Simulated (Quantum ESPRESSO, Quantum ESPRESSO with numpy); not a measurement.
# What limits the mobility in CsH (invented, zincblende type), part 2 of 2

Wanted: Fröhlich constants, polaron energies and a first estimate of mobilities in CsH (invented, zincblende type). The cell was relaxed beforehand at this level; its volume lies 15.6 % over that of the starting entry.

Quantum ESPRESSO 7.5; DFT PBE, scalar-relativistic, plane waves, GBRV ultrasoft pseudopotentials.

So far, mean eps_0 (ions relaxed, fixed cell): step 6 (dynmat.x) 5.30.

### 8. Polaron and mobility models

The masses and dielectric data now enter closed formulas: Feynman's polaron for polar coupling, and, with the potentials and the stiffness, relaxation times for acoustic, polar and impurity scattering.

This step: DFT PBE, scalar-relativistic, plane waves, GBRV ultrasoft pseudopotentials (Quantum ESPRESSO with numpy post-processing).

Parabolic valleys; elastic rates added, polar scattering with in-scattering (Rode's ladder). Electrons at 300 K, model:

```
n = N_ionised (cm^-3)  mobility (cm²/Vs)  |S| (uV/K)  conductivity (S/cm)  power factor (uW/cm K²)
              1.00e15               38.1        1153              0.00611                  0.00812
              1.00e16               37.4         956               0.0599                   0.0547
              1.00e17               33.9         763                0.544                    0.316
              1.00e18               24.9         576                 3.98                     1.32
              1.00e19               16.2         382                 25.9                     3.79
              1.00e20               15.2         179                  243                     7.74
```

Isotropic Froehlich model, one effective LO mode; binding, v, w, mass and radius near 0 K, while the mobility takes v and w at 300 K. Polarons, by row:

```
 carrier  Froehlich alpha  alpha hw (meV)  Feynman binding energy (meV)     v     w  model mass v²/w² (band masses)  radius (Å)  Hellwarth mobility at 300 K (cm²/Vs)
electron              2.9             238                           249  3.36  2.52                            1.78        9.09                                  11.7
    hole             5.47             448                           497   4.3  1.96                            4.81        3.17                                 0.779
```

300 K, model. Mobility, electron, mobility against carriers:

```
carriers (cm^-3)  mobility, electron, mobility (cm²/Vs)
          1.0e15                                   38.1
          1.0e16                                   37.4
          1.0e17                                   33.9
          1.0e18                                   24.9
          1.0e19                                   16.2
          1.0e20                                   15.2
```

Models at n = N_ionised = 1e16 cm^-3; no intervalley or optical deformation scattering. Table of electron mobility by temperature; values in cm²/Vs:

```
temperature (K)  Hellwarth polaron  acoustic  polar optical  impurity  total
            100               2690       590          40400      1830    336
            150                161       321           1740      2940    207
            200               42.1       209            348      4170    112
            300               11.7       114           62.7      6870   37.4
            400               6.42      73.7           24.8      9870   17.7
            500               4.56      52.8           13.9     13100   10.7
            700               3.15      31.9           7.22     20200   5.81
```

Models at n = N_ionised = 1e16 cm^-3; no intervalley or optical deformation scattering. Hole mobility, Hellwarth polaron against temperature:

```
temperature (K)  hole mobility, Hellwarth polaron (cm²/Vs)
            100                                        177
            150                                       11.2
            200                                       2.93
            300                                      0.779
            400                                      0.409
            500                                      0.287
            700                                      0.206
```

Formulas: α = (e²/4πε₀ħ)(1/ε∞ − 1/ε₀)√(m/2ħω) with the density-of-states mass of one valley; Feynman's variational v and w at temperature (Ōsaka), with Hellwarth's mobility on the conductivity mass; acoustic rate ∝ D² kT g(E)/C; Brooks–Herring impurities; elastic rates added at each energy, and the polar term solved with its in-scattering on Rode's ladder of energies E ± ħω; hydrogenic level 13.6 eV · m/ε₀² on the conductivity mass. The relaxation-time rows were computed again from the same inputs, since a first pass had left out the in-scattering and read low.

The models took:

| Item | Value |
| --- | --- |
| masses from | DFT PBE, scalar-relativistic, plane waves, GBRV ultrasoft pseudopotentials  |
| coupling from | DFT PBE, scalar-relativistic, plane waves, GBRV ultrasoft pseudopotentials  |
| ε∞ | 2.506  |
| ε static | 5.298  |
| LO energy | 82 meV, effective (Hellwarth-Biaggio B) |
| longitudinal modulus | 9.2 GPa |
| potential reference | deepest semicore band  |
| electron DOS mass | 1.15 m_e, one valley and band |
| electron conductivity mass | 0.937 m_e |
| electron valleys or bands | 3  |
| electron deformation potential | 2.07 eV (0.5 at least) |
| hole DOS mass | 4.07 m_e, one valley and band |
| hole conductivity mass | 3.67 m_e |
| hole valleys or bands | 6  |

### 9. Outcome

```yaml
electron_polaron: α = 2.9, binding 249 meV, Hellwarth mobility (polar modes) 11.7 cm²/Vs at 300 K
hole_polaron: α = 5.47, binding 497 meV, Hellwarth mobility (polar modes) 0.779 cm²/Vs at 300 K
electron_mobility_model_300_k_1e17_cm_minus3: 33.9 cm²/Vs
```

**Reading.** The relaxation-time mobilities include in-scattering, computed again from the inputs after a first pass without it. Both carriers couple with intermediate strength. No relaxation-time mobility is given for the hole: its polar coupling is too strong for a scattering picture. The continuum model cannot tell whether a carrier traps itself on a few atoms, as holes do in many halides and oxides. The polaron radius of the hole lies under the size of the cell, where the continuum picture fails. Two models stand side by side: the polaron model dresses the carrier and counts polar modes alone, while the relaxation-time model keeps the bare mass and adds acoustic and impurity scattering, so their mobilities need not agree. Hellwarth's formula also reads low where kT is well under the phonon energy, by about 3kT/2ħω. For electrons at 300 K and 1e16 cm⁻³ the polar optical scattering limits the model's mobility. These are closed-form models on parabolic, isotropic bands, good for trends. They leave out intervalley, optical deformation and piezoelectric scattering, so where polar coupling is weak the mobilities can be several times too high, for holes up to ten times. Semilocal functionals usually give gaps that are too small, and light masses that are too light along with them. Spin–orbit coupling is left out, which can shift and split bands of the heavier elements. The structure was built on a prototype and is not known to exist; its stability against other structures was not tested.

Measured cost of this study's runs, whether or not they are used above (PBE, CsH, 2 atoms, cutoff 40 Ry), on shared hosts:

| program | run | k-mesh | hardware | runs | wall time |
| --- | --- | --- | --- | --- | --- |
| Quantum ESPRESSO's pw.x | SCF | 6×6×6 | 4 MPI ranks of Arm Neoverse V1 | 1 | 3.8 s |
| Quantum ESPRESSO's pw.x | bands at fixed density | – | 4 MPI ranks of Arm Neoverse V1 | 1 | 23 s |
| Quantum ESPRESSO's ph.x | phonons by linear response | 6×6×6 | 4 MPI ranks of Arm Neoverse V1 | 1 | 44 s |
| Quantum ESPRESSO's dynmat.x | zone-centre modes, IR and Raman | 6×6×6 | 1 thread of Arm Neoverse V1 | 2 | 0.46 s each |

Each time is that of one step. Some steps read the files of earlier runs, which need not all be listed here.

[Launcher and loader lines and one remark on files are left out of these logs.]

[Logs are printed without paths, hosts, clocks, repeated set-up lines and the standing remarks that a program may print on its own settings, such as how far it seeks lower states.]

[Hosts, paths, dates, database ids (printed as entryN), source tags and the programs' standing remarks are cut or masked in the printed files.]
